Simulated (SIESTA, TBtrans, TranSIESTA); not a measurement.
**Cr chain with an N atom bridging one bond: electron transport**

How does Cr chain with an N atom bridging one bond carry current as the voltage rises? The current runs along the third cell vector; the first and last atoms are layers of the leads.

Main program and level: SIESTA 5.4.2, TranSIESTA 5.4.2 and TBtrans 5.4.2; LDA, numerical atomic orbitals (DZP), PseudoDojo norm-conserving files converted to PSML; Green functions with half-infinite leads, in the first sound run; inputs show where later runs differ.

Report form: the programs' logs are mostly left out.

## Step 1: The starting structure

The cell holds 13 atoms: 12 Cr and 1 N. Its edges and angles: a = 9.000 Å, b = 9.000 Å, c = 29.000 Å, α = 90.0°, β = 90.0°, γ = 90.0°. Regions: left electrode layer, 4 atoms (4 Cr); scattering region, 5 atoms (4 Cr and 1 N); right electrode layer, 4 atoms (4 Cr). Vacuum lies along a and b. The structure's axis is c.

Coordinates:

```xyz
13
Lattice="9.0000 0.0000 0.0000 0.0000 9.0000 0.0000 0.0000 0.0000 29.0000" Properties=species:S:1:pos:R:3
Cr    4.5000    4.5000    1.2000
Cr    4.5000    4.5000    3.6000
Cr    4.5000    4.5000    6.0000
Cr    4.5000    4.5000    8.4000
Cr    4.5000    4.5000   10.8000
Cr    4.5000    4.5000   13.2000
N     5.6502    4.5000   14.5000
Cr    4.5000    4.5000   15.8000
Cr    4.5000    4.5000   18.2000
Cr    4.5000    4.5000   20.6000
Cr    4.5000    4.5000   23.0000
Cr    4.5000    4.5000   25.4000
Cr    4.5000    4.5000   27.8000
```

## Step 2: One principal layer of the lead

The half-infinite leads enter through self-energies, which come from the Hamiltonian of one bulk principal layer. This run also gives the lead's Fermi level, to which the junction is matched.

The input, ELEC.fdf:

```
SystemLabel ELEC
NumberOfAtoms 4
NumberOfSpecies 2
%block ChemicalSpeciesLabel
  1 24 Cr
  2 7 N
%endblock ChemicalSpeciesLabel
LatticeConstant 1.0 Ang
%block LatticeVectors
  9.000000 0.000000 0.000000
  0.000000 9.000000 0.000000
  0.000000 0.000000 9.600000
%endblock LatticeVectors
AtomicCoordinatesFormat Ang
%block AtomicCoordinatesAndAtomicSpecies
  4.500000 4.500000 1.200000 1
  4.500000 4.500000 3.600000 1
  4.500000 4.500000 6.000000 1
  4.500000 4.500000 8.400000 1
%endblock AtomicCoordinatesAndAtomicSpecies
%block DM.InitSpin
  1 4.00
  2 4.00
  3 4.00
  4 4.00
%endblock DM.InitSpin
XC.Functional LDA
XC.Authors PW92
PAO.BasisSize DZP
PAO.EnergyShift 0.01 Ry
PAO.SplitNorm 0.15
Mesh.Cutoff 300 Ry
ElectronicTemperature 300 K
Spin polarized
MaxSCFIterations 200
SCF.MustConverge true
SCF.DM.Tolerance 0.0001
SCF.H.Tolerance 0.001 eV
SCF.Mixer.Method Pulay
SCF.Mixer.Weight 0.05
SCF.Mixer.History 10
WriteMullikenPop 1
%block kgrid.MonkhorstPack
  1 0 0 0.0
  0 1 0 0.0
  0 0 32 0.0
%endblock kgrid.MonkhorstPack
Diag.ParallelOverK true
TS.HS.Save true
TS.DE.Save true
```

Started as:

```bash
> OMP_NUM_THREADS=1 mpirun -n 4 siesta ELEC.fdf > main.lead.out
```

Elapsed: 5.2 s, on 4 MPI ranks of Arm Neoverse V1, shared host; peak memory 0.8 GiB.

Numbers from this step:

```yaml
free_energy: -9657.5341 eV
fermi_energy: -3.294 eV
orbitals: 76
largest_coupling_past_the_next_principal_layer: 0 eV
```

SIESTA lists orbital radii in bohr. The longest on the lead's atoms, 7.43 bohr, is 3.93 Å, so two such orbitals overlap up to 7.86 Å; the nearest atoms of layers two apart are 12.00 Å apart. The projectors of the pseudopotentials let the Hamiltonian reach a little farther than the overlap.

A principal layer may touch only the next one. The stored Hamiltonian has no element past the next layer.

## Step 3: Self-consistent junction, 0 V

This step: LDA, numerical atomic orbitals (DZP), PseudoDojo norm-conserving files converted to PSML; open system by non-equilibrium Green functions (TranSIESTA 5.4.2).

The scattering region is made self-consistent with the leads attached; the density comes from a contour in the complex plane, and the charge is free to flow in or out.

The input, DEV.fdf:

```
SystemLabel DEV
NumberOfAtoms 13
NumberOfSpecies 2
%block ChemicalSpeciesLabel
  1 24 Cr
  2 7 N
%endblock ChemicalSpeciesLabel
LatticeConstant 1.0 Ang
%block LatticeVectors
  9.000000 0.000000 0.000000
  0.000000 9.000000 0.000000
  0.000000 0.000000 29.000000
%endblock LatticeVectors
AtomicCoordinatesFormat Ang
%block AtomicCoordinatesAndAtomicSpecies
  4.500000 4.500000 1.200000 1
  4.500000 4.500000 3.600000 1
  4.500000 4.500000 6.000000 1
  4.500000 4.500000 8.400000 1
  4.500000 4.500000 10.800000 1
  4.500000 4.500000 13.200000 1
  5.650218 4.500000 14.500000 2
  4.500000 4.500000 15.800000 1
  4.500000 4.500000 18.200000 1
  4.500000 4.500000 20.600000 1
  4.500000 4.500000 23.000000 1
  4.500000 4.500000 25.400000 1
  4.500000 4.500000 27.800000 1
%endblock AtomicCoordinatesAndAtomicSpecies
%block DM.InitSpin
  1 4.00
  2 4.00
  3 4.00
  4 4.00
  5 4.00
  6 4.00
  8 4.00
  9 4.00
  10 4.00
  11 4.00
  12 4.00
  13 4.00
%endblock DM.InitSpin
XC.Functional LDA
XC.Authors PW92
PAO.BasisSize DZP
PAO.EnergyShift 0.01 Ry
PAO.SplitNorm 0.15
Mesh.Cutoff 300 Ry
ElectronicTemperature 300 K
Spin polarized
MaxSCFIterations 200
SCF.MustConverge true
SCF.DM.Tolerance 0.002
SCF.H.Tolerance 0.03 eV
TS.SCF.DM.Tolerance 0.0001
TS.SCF.H.Tolerance 2.205e-04 Ry
SCF.Mixer.Method Pulay
SCF.Mixer.Weight 0.05
SCF.Mixer.History 10
WriteMullikenPop 1
%block kgrid.MonkhorstPack
  1 0 0 0.0
  0 1 0 0.0
  0 0 6 0.0
%endblock kgrid.MonkhorstPack
%block TS.Elecs
  Left
  Right
%endblock TS.Elecs
%block TS.Elec.Left
  HS ELEC.TSHS
  DM-init bulk
  chemical-potential Left
  semi-inf-direction -A3
  electrode-position 1
  bulk true
  Eta 0.0001 eV
  Out-of-core true
  tbt.Out-of-core false
%endblock TS.Elec.Left
%block TS.Elec.Right
  HS ELEC.TSHS
  DM-init bulk
  chemical-potential Right
  semi-inf-direction +A3
  electrode-position end -1
  bulk true
  Eta 0.0001 eV
  Out-of-core true
  tbt.Out-of-core false
%endblock TS.Elec.Right
%block TS.ChemPots
  Left
  Right
%endblock TS.ChemPots
%block TS.ChemPot.Left
  mu V/2
  contour.eq
    begin
      C-Left
      T-Left
    end
%endblock TS.ChemPot.Left
%block TS.Contour.C-Left
  part circle
  from -90.0 eV + V/2 to -10 kT + V/2
  points 40
  method g-legendre
%endblock TS.Contour.C-Left
%block TS.Contour.T-Left
  part tail
  from prev to inf
  points 10
  method g-fermi
%endblock TS.Contour.T-Left
%block TS.ChemPot.Right
  mu -V/2
  contour.eq
    begin
      C-Right
      T-Right
    end
%endblock TS.ChemPot.Right
%block TS.Contour.C-Right
  part circle
  from -90.0 eV - V/2 to -10 kT - V/2
  points 40
  method g-legendre
%endblock TS.Contour.C-Right
%block TS.Contour.T-Right
  part tail
  from prev to inf
  points 10
  method g-fermi
%endblock TS.Contour.T-Right
TS.Elecs.Neglect.Principal true
TS.Contours.Eq.Pole 2.5 eV
%block TS.Contours.nEq
  neq
%endblock TS.Contours.nEq
%block TS.Contour.nEq.neq
  part line
  from -|V|/2 - 5 kT to |V|/2 + 5 kT
  delta 0.02 eV
  method mid-rule
%endblock TS.Contour.nEq.neq
SaveElectrostaticPotential true
DM.UseSaveDM true
SolutionMethod transiesta
TS.Voltage 0 eV
TS.SCF.dQ.Converge false
TS.Contours.nEq.Eta 0.005 eV
```

Started as:

```bash
> OMP_NUM_THREADS=1 mpirun -n 4 siesta DEV.fdf > main.scf0.out
```

Run time: 32 s. Hardware: 4 MPI ranks; peak memory 1.1 GiB.

This step gave:

```yaml
orbitals: 241
excess_charge_of_the_open_region: 0.0196 e
```

Mulliken moment by atom:

```csv
atom,Mulliken moment (μB)
Cr1,5.02
Cr2,5.02
Cr3,5.02
Cr4,5.01
Cr5,4.96
Cr6,4.01
N7,-0.48
Cr8,4.01
Cr9,4.96
Cr10,5.01
Cr11,5.02
Cr12,5.02
Cr13,5.02
```

The open region is not held to a fixed charge; it ends 0.020 electron over neutrality, which is small. The largest force on an atom between the electrode layers and over 3 Å from them is 1.8 eV/Å, so this geometry lies well off its minimum at this level.

## Step 4: T(E) at 0 V

This step: LDA, numerical atomic orbitals (DZP), PseudoDojo norm-conserving files converted to PSML; open system by non-equilibrium Green functions (TBtrans 5.4.2).

With the Hamiltonian fixed, the transmission follows on an energy grid along the real axis; no further self-consistency is needed.

The input, TBT.fdf:

```
TS.Voltage 0 eV
%block TBT.k
  1 0 0 0.0
  0 1 0 0.0
  0 0 1 0.0
%endblock TBT.k
%block TBT.Contour.line
  from -2.0125 eV to 2.0125 eV
  delta 0.025 eV
  method mid-rule
%endblock TBT.Contour.line
TBT.T.Bulk true
TBT.DOS.Gf true
TBT.T.Eig 3
TBT.Elecs.Eta 0.0001 eV
TBT.DOS.A true
TBT.Current.Orb true
%include DEV.fdf
```

Started as:

```bash
> OMP_NUM_THREADS=1 mpirun -n 4 tbtrans TBT.fdf > main.tbt0.out
```

Elapsed: 5.2 s, on 4 MPI ranks; peak memory 0.17 GiB.

Numbers from this step:

```
transmission of spin up   : 2.539
transmission of spin down : 0.8600
open channels, spin up    : 2.998
open channels, spin down  : 0.9997
conductance               : 1.690 G₀
thermopower               : 4.998 μV/K
```

Each spin. The transmission by energy, zero at the Fermi level:

```csv
energy (eV),up,down
-2.000,1.57,0.00140
-1.800,1.70,6.1e-4
-1.600,1.81,1.3e-4
-1.400,2.28,0.00438
-1.200,4.16,0.0195
-1.025,4.90,0.0492
-1.000,4.88,0.0553
-0.800,4.62,0.126
-0.600,3.41,0.248
-0.400,3.77,0.431
-0.375,3.77,0.457
-0.200,3.41,0.654
0.000,2.54,0.860
0.200,1.37,0.982
0.400,0.801,0.983
0.600,0.776,0.786
0.800,0.789,1.97
1.000,1.10,2.33
1.200,1.29,2.45
1.300,1.32,2.46
1.400,1.32,2.45
1.600,1.31,2.38
1.800,1.28,2.25
2.000,1.26,1.50
```

Mulliken DOS an atom, spin up over height of the atomic layer and energy from the Fermi level.

Ten even steps from '0' (0.07 states/eV) to '9' (3.87 states/eV), each cell a mean:
```
00000
00000
00000
00000
00000
01010
00000
00000
00000
00000
22022
23032
33033
23032
75057
96069
77077
87078
45054
23032
32023
31013
```
Columns: height of the atomic layer (Å) from 10.8 to 18.2 (not evenly spaced); rows upwards: energy from the Fermi level (eV) from -2 to 2.

Mulliken DOS an atom, spin down over height of the atomic layer and energy from the Fermi level.

Values in states/eV, 22 rows by 5 columns, each cell a mean:
```
1.2 4.3 0.1 4.3 1.2
0.9 1.1 0.1 1.1 0.9
0.8 1.2 0.1 1.2 0.8
0.9 1.3 0.1 1.3 0.9
1.1 1.3 0.1 1.3 1.1
1.5 1.4 0.1 1.4 1.5
2.2 1.4 0.1 1.4 2.2
1.8 1.0 0.1 1.0 1.8
0.2 0.3 0.0 0.3 0.2
0.1 0.3 0.0 0.3 0.1
0.1 0.3 0.0 0.3 0.1
0.1 0.3 0.0 0.3 0.1
0.1 0.3 0.0 0.3 0.1
0.1 0.3 0.0 0.3 0.1
0.2 0.2 0.0 0.2 0.2
0.2 0.2 0.0 0.2 0.2
0.2 0.2 0.0 0.2 0.2
0.2 0.2 0.0 0.2 0.2
0.2 0.1 0.0 0.1 0.2
0.2 0.1 0.0 0.1 0.2
0.2 0.1 0.0 0.1 0.2
0.2 0.1 0.0 0.1 0.2
```
Columns: height of the atomic layer (Å) from 10.8 to 18.2 (not evenly spaced); rows upwards: energy from the Fermi level (eV) from -2 to 2.

Each spin. Open channels of the lead against energy, zero at the Fermi level:

```csv
energy (eV),up,down
-2.000,4.00,0.999
-1.900,4.00,0.999
-1.800,4.00,0.999
-1.700,4.00,0.999
-1.600,4.00,0.999
-1.500,4.00,1.000
-1.400,4.00,1.000
-1.300,5.99,1.000
-1.200,5.99,1.000
-1.100,5.99,1.000
-1.000,5.99,1.000
-0.900,5.99,1.000
-0.800,5.99,1.000
-0.700,5.98,1.000
-0.600,4.00,1.000
-0.500,4.00,1.000
-0.400,4.00,1.000
-0.300,4.00,1.000
-0.200,4.00,1.000
-0.100,3.00,1.000
0.000,3.00,1.000
0.100,3.00,1.000
0.200,2.99,1.000
0.300,1.000,1.000
0.400,1.000,1.000
0.500,1.000,1.000
0.600,1.000,2.98
0.700,1.000,3.99
0.800,1.000,4.00
0.900,1.000,4.00
1.000,3.00,4.00
1.100,3.00,4.00
1.200,3.00,4.00
1.300,3.00,4.00
1.400,3.00,4.00
1.500,3.00,4.00
1.600,3.00,4.00
1.700,3.00,4.00
1.800,3.00,4.00
1.900,3.00,4.00
2.000,3.00,4.00
```

Table of eigenchannel transmission by energy, zero at the Fermi level:

```csv
energy (eV),channel 1 up,channel 2 up,channel 3 up,channel 1 down,channel 2 down,channel 3 down
-2.0000,0.973,0.400,0.136,0.00140,3.4e-12,2.3e-14
-1.7500,0.992,0.556,0.125,3.0e-4,2.4e-12,8.0e-14
-1.5000,0.998,0.689,0.214,0.00134,5.0e-12,8.4e-14
-1.2500,1.000,0.813,0.812,0.0143,4.1e-12,5.1e-14
-1.0000,1.000,0.982,0.982,0.0553,3.9e-12,4.7e-14
-0.7500,0.997,0.978,0.953,0.151,3.9e-12,5.4e-14
-0.5000,0.997,0.965,0.927,0.332,4.0e-12,9.0e-14
-0.2500,0.991,0.947,0.884,0.597,4.2e-12,2.7e-13
0.0000,1.000,0.955,0.584,0.860,5.6e-12,1.1e-12
0.2500,0.828,4.5e-7,3.2e-8,0.995,2.8e-11,1.1e-11
0.5000,0.786,3.7e-8,1.2e-9,0.915,1.9e-9,1.7e-9
0.7500,0.778,3.2e-7,1.9e-9,0.960,0.426,0.353
1.0000,0.928,0.0906,0.0770,1.000,0.721,0.596
1.2500,0.951,0.268,0.0879,0.960,0.836,0.666
1.5000,0.944,0.300,0.0761,0.879,0.863,0.663
1.7500,0.934,0.297,0.0603,0.855,0.764,0.625
2.0000,0.930,0.283,0.0420,0.810,0.603,0.0866
```

The conductance is 1.69 G0. The largest eigenchannels at the Fermi level pass 1.00, 0.96, 0.86 and 0.58. By hand: With G0 = 2e²/h = 77.48 µS, G = 1.69 × 77.48 µS = 131 µS, a resistance of 7.64 kΩ. Mott's formula S = −(π²k²T/3e) d ln T/dE has the factor 7.33 µV/K × eV at 300 K; T(−0.05 eV) = 3.504 and T(+0.05 eV) = 3.256 give a slope of -0.733 per eV and S ≈ 5.37 µV/K, against 5.00 from the full integral. The shot noise follows from the channels: F = ΣT(1 − T)/ΣT = 0.406 / 3.40 = 0.12.

## Step 5: Self-consistent junction under bias, bias 0.3 V

This step: LDA, numerical atomic orbitals (DZP), PseudoDojo norm-conserving files converted to PSML; open system by non-equilibrium Green functions (TranSIESTA 5.4.2).

The lower lead's level is set to +0.15 eV and the upper one's to -0.15 eV. The run starts from the density of the voltage before, since a large jump in bias often fails to converge.

DEV.fdf: that of step 3 with these lines changed.

```diff
@@ -51,3 +51,3 @@
 Spin polarized
-MaxSCFIterations 200
+MaxSCFIterations 120
 SCF.MustConverge true
@@ -56,6 +56,6 @@
 TS.SCF.DM.Tolerance 0.0001
-TS.SCF.H.Tolerance 2.205e-04 Ry
+TS.SCF.H.Tolerance 3.675e-04 Ry
 SCF.Mixer.Method Pulay
 SCF.Mixer.Weight 0.05
-SCF.Mixer.History 10
+SCF.Mixer.History 4
 WriteMullikenPop 1
@@ -150,3 +150,3 @@
 SolutionMethod transiesta
-TS.Voltage 0 eV
+TS.Voltage 0.3 eV
 TS.SCF.dQ.Converge false
```

Started as:

```bash
> OMP_NUM_THREADS=1 mpirun -n 4 siesta DEV.fdf > main.scf0.3.out
```

Elapsed: 24 s, on 4 MPI ranks; peak memory 1.1 GiB.

Numbers from this step:

* excess charge of the open region: 0.0189 e

Electrostatic, mean over the points within 1.5 Å of the atoms' projections. Table of potential energy less that at 0 V, bias 0.3 V by z:

```csv
z (Å),"potential energy less that at 0 V, bias 0.3 V (eV)"
0,0.150
1,0.147
2,0.144
3,0.141
4,0.138
5,0.137
6,0.138
7,0.144
8,0.157
9,0.144
10,0.0871
11,0.0272
12,0.0371
13,0.0103
14,0.0192
15,0.0306
16,0.0159
17,-0.0397
18,-0.00576
19,-0.0936
20,-0.163
21,-0.160
22,-0.147
23,-0.141
24,-0.139
25,-0.140
26,-0.142
27,-0.145
28,-0.148
```

Mulliken moment by atom:

```csv
atom,Mulliken moment (μB)
Cr1,5.02
Cr2,5.02
Cr3,5.02
Cr4,5.02
Cr5,4.95
Cr6,3.99
N7,-0.47
Cr8,4.05
Cr9,4.97
Cr10,5.00
Cr11,5.02
Cr12,5.02
Cr13,5.02
```

The open region is not held to a fixed charge; it ends 0.019 electron over neutrality, which is small. Over a third of the bias falls in the electrode layers or within 2 Å of them; a longer scattering region was not tried.

## Step 6: Transmission and current under bias, bias 0.3 V

This step: LDA, numerical atomic orbitals (DZP), PseudoDojo norm-conserving files converted to PSML; open system by non-equilibrium Green functions (TBtrans 5.4.2).

The transmission is formed anew from the Hamiltonian under bias, and the current is its integral weighted by the difference of the leads' Fermi functions.

TBT.fdf: that of step 4 with these lines changed.

```diff
@@ -1,2 +1,2 @@
-TS.Voltage 0 eV
+TS.Voltage 0.3 eV
 %block TBT.k
```

Started as:

```bash
> OMP_NUM_THREADS=1 mpirun -n 4 tbtrans TBT.fdf > main.tbt0.3.out
```

Wall time 5.2 s (4 MPI ranks); peak memory 0.18 GiB.

Numbers from this step:

```
transmission of spin up   : 2.614
transmission of spin down : 0.8490
current                   : 3.45e-5 A, both spins
```

Each spin; bias 0.3 V; set to 0 where a lead has no channel. Transmission against energy, zero at the mean Fermi level:

```csv
energy (eV),up,down
-2.000,1.54,0
-1.900,1.63,0.00115
-1.800,1.69,7.2e-4
-1.700,1.74,1.5e-4
-1.600,1.80,5.2e-5
-1.500,1.94,9.8e-4
-1.400,2.23,0.00360
-1.300,2.71,0.00869
-1.200,3.85,0.0173
-1.100,4.49,0.0306
-1.000,4.77,0.0502
-0.900,4.41,0.0781
-0.800,3.20,0.116
-0.700,3.32,0.168
-0.600,3.40,0.234
-0.500,3.48,0.316
-0.400,3.61,0.414
-0.300,2.84,0.523
-0.200,2.85,0.638
-0.100,2.85,0.750
0.000,2.61,0.849
0.100,0.914,0.927
0.200,0.879,0.978
0.300,0.844,0.999
0.400,0.804,0.987
0.500,0.791,0.946
0.600,0.781,0.902
0.700,0.779,0.822
0.800,0.815,1.87
0.900,0.905,2.15
1.000,0.880,2.28
1.100,0.586,2.37
1.200,1.24,2.43
1.300,1.31,2.47
1.350,1.33,2.47
1.400,1.33,2.47
1.500,1.34,2.45
1.600,1.33,2.41
1.700,1.32,2.35
1.800,1.31,2.28
1.900,1.30,2.20
2.000,1.28,1.99
```

The current is 34.5 μA for both spins, so I/V is 1.49 G0. TBtrans prints each spin apart.

## Step 7: The open system under bias, bias 0.6 V

This step: LDA, numerical atomic orbitals (DZP), PseudoDojo norm-conserving files converted to PSML; open system by non-equilibrium Green functions (TranSIESTA 5.4.2).

The bias moves on to 0.6 V from the last converged density.

DEV.fdf: that of step 5 with these lines changed.

```diff
@@ -150,3 +150,3 @@
 SolutionMethod transiesta
-TS.Voltage 0.3 eV
+TS.Voltage 0.6 eV
 TS.SCF.dQ.Converge false
```

Started as:

```bash
> OMP_NUM_THREADS=1 mpirun -n 4 siesta DEV.fdf > main.scf0.6.out
```

Wall time 24 s (4 MPI ranks); peak memory 1.1 GiB.

Electrostatic, mean over the points within 1.5 Å of the atoms' projections. The potential energy less that at 0 V, bias 0.6 V by z:

```csv
z (Å),"potential energy less that at 0 V, bias 0.6 V (eV)"
0,0.300
1,0.294
2,0.288
3,0.282
4,0.277
5,0.273
6,0.273
7,0.279
8,0.293
9,0.277
10,0.220
11,0.158
12,0.129
13,0.119
14,0.119
15,0.110
16,0.0694
17,-0.0922
18,-0.00773
19,-0.173
20,-0.332
21,-0.322
22,-0.296
23,-0.281
24,-0.278
25,-0.280
26,-0.284
27,-0.290
28,-0.296
```

The open region is not held to a fixed charge; it ends 0.02 electron over neutrality, which is small. Over a third of the bias falls in the electrode layers or within 2 Å of them; a longer scattering region was not tried.

## Step 8: Transmission and current under bias, bias 0.6 V

This step: LDA, numerical atomic orbitals (DZP), PseudoDojo norm-conserving files converted to PSML; open system by non-equilibrium Green functions (TBtrans 5.4.2).

TBT.fdf: that of step 6 with these lines changed.

```diff
@@ -1,2 +1,2 @@
-TS.Voltage 0.3 eV
+TS.Voltage 0.6 eV
 %block TBT.k
```

Started as:

```bash
> OMP_NUM_THREADS=1 mpirun -n 4 tbtrans TBT.fdf > main.tbt0.6.out
```

Elapsed: 5.1 s, on 4 MPI ranks; peak memory 0.19 GiB.

Each spin; bias 0.6 V; set to 0 where a lead has no channel. Transmission against energy, zero at the mean Fermi level:

```csv
energy (eV),up,down
-2.000,1.35,0
-1.900,1.53,0
-1.800,1.64,8.0e-4
-1.700,1.71,6.0e-4
-1.600,1.77,1.1e-4
-1.500,1.86,7.3e-5
-1.400,2.04,0.00103
-1.300,2.34,0.00358
-1.200,2.78,0.00845
-1.100,3.37,0.0166
-1.025,4.04,0.0256
-1.000,4.01,0.0292
-0.900,3.53,0.0479
-0.800,3.13,0.0747
-0.700,3.09,0.112
-0.600,3.21,0.162
-0.500,3.04,0.227
-0.400,2.70,0.310
-0.300,2.78,0.409
-0.200,2.73,0.520
-0.100,1.88,0.638
0.000,0.965,0.752
0.100,0.991,0.852
0.200,0.928,0.930
0.300,0.893,0.982
0.400,0.862,0.998
0.500,0.815,0.994
0.600,0.805,0.973
0.700,0.840,0.937
0.800,0.856,0.877
0.900,0.863,1.17
1.000,0.861,2.03
1.100,0.837,2.20
1.200,0.739,2.32
1.300,1.17,2.41
1.400,1.33,2.46
1.500,1.37,2.47
1.600,1.38,2.46
1.700,1.37,2.43
1.800,1.36,2.39
1.900,1.35,2.36
2.000,1.33,1.54
```

The current is 52.6 μA for both spins, so I/V is 1.13 G0. TBtrans prints each spin apart.

## Step 9: The open system under bias, bias 0.9 V

This step: LDA, numerical atomic orbitals (DZP), PseudoDojo norm-conserving files converted to PSML; open system by non-equilibrium Green functions (TranSIESTA 5.4.2).

The bias moves on to 0.9 V from the last converged density.

DEV.fdf: that of step 7 with these lines changed.

```diff
@@ -150,3 +150,3 @@
 SolutionMethod transiesta
-TS.Voltage 0.6 eV
+TS.Voltage 0.9 eV
 TS.SCF.dQ.Converge false
```

Started as:

```bash
> OMP_NUM_THREADS=1 mpirun -n 4 siesta DEV.fdf > main.scf0.9.out
```

Elapsed: 37 s, on 4 MPI ranks; peak memory 1 GiB.

Electrostatic, mean over the points within 1.5 Å of the atoms' projections. The potential energy less that at 0 V, bias 0.9 V by z:

```csv
z (Å),"potential energy less that at 0 V, bias 0.9 V (eV)"
0,0.450
1,0.440
2,0.431
3,0.422
4,0.415
5,0.409
6,0.408
7,0.416
8,0.433
9,0.419
10,0.331
11,0.239
12,0.207
13,0.161
14,0.176
15,0.156
16,0.0846
17,-0.152
18,-0.0729
19,-0.282
20,-0.487
21,-0.475
22,-0.436
23,-0.416
24,-0.413
25,-0.418
26,-0.425
27,-0.434
28,-0.443
```

The open region is not held to a fixed charge; it ends 0.022 electron over neutrality, which is small. Over a third of the bias falls in the electrode layers or within 2 Å of them; a longer scattering region was not tried.

[end of part 1 of 2]

[Logs are printed without paths, hosts, clocks, repeated set-up lines and the standing remarks that a program may print on its own settings, such as how far it seeks lower states.]

[Hosts, paths, dates, database ids (printed as entryN), source tags and the programs' standing remarks are cut or masked in the printed files.]
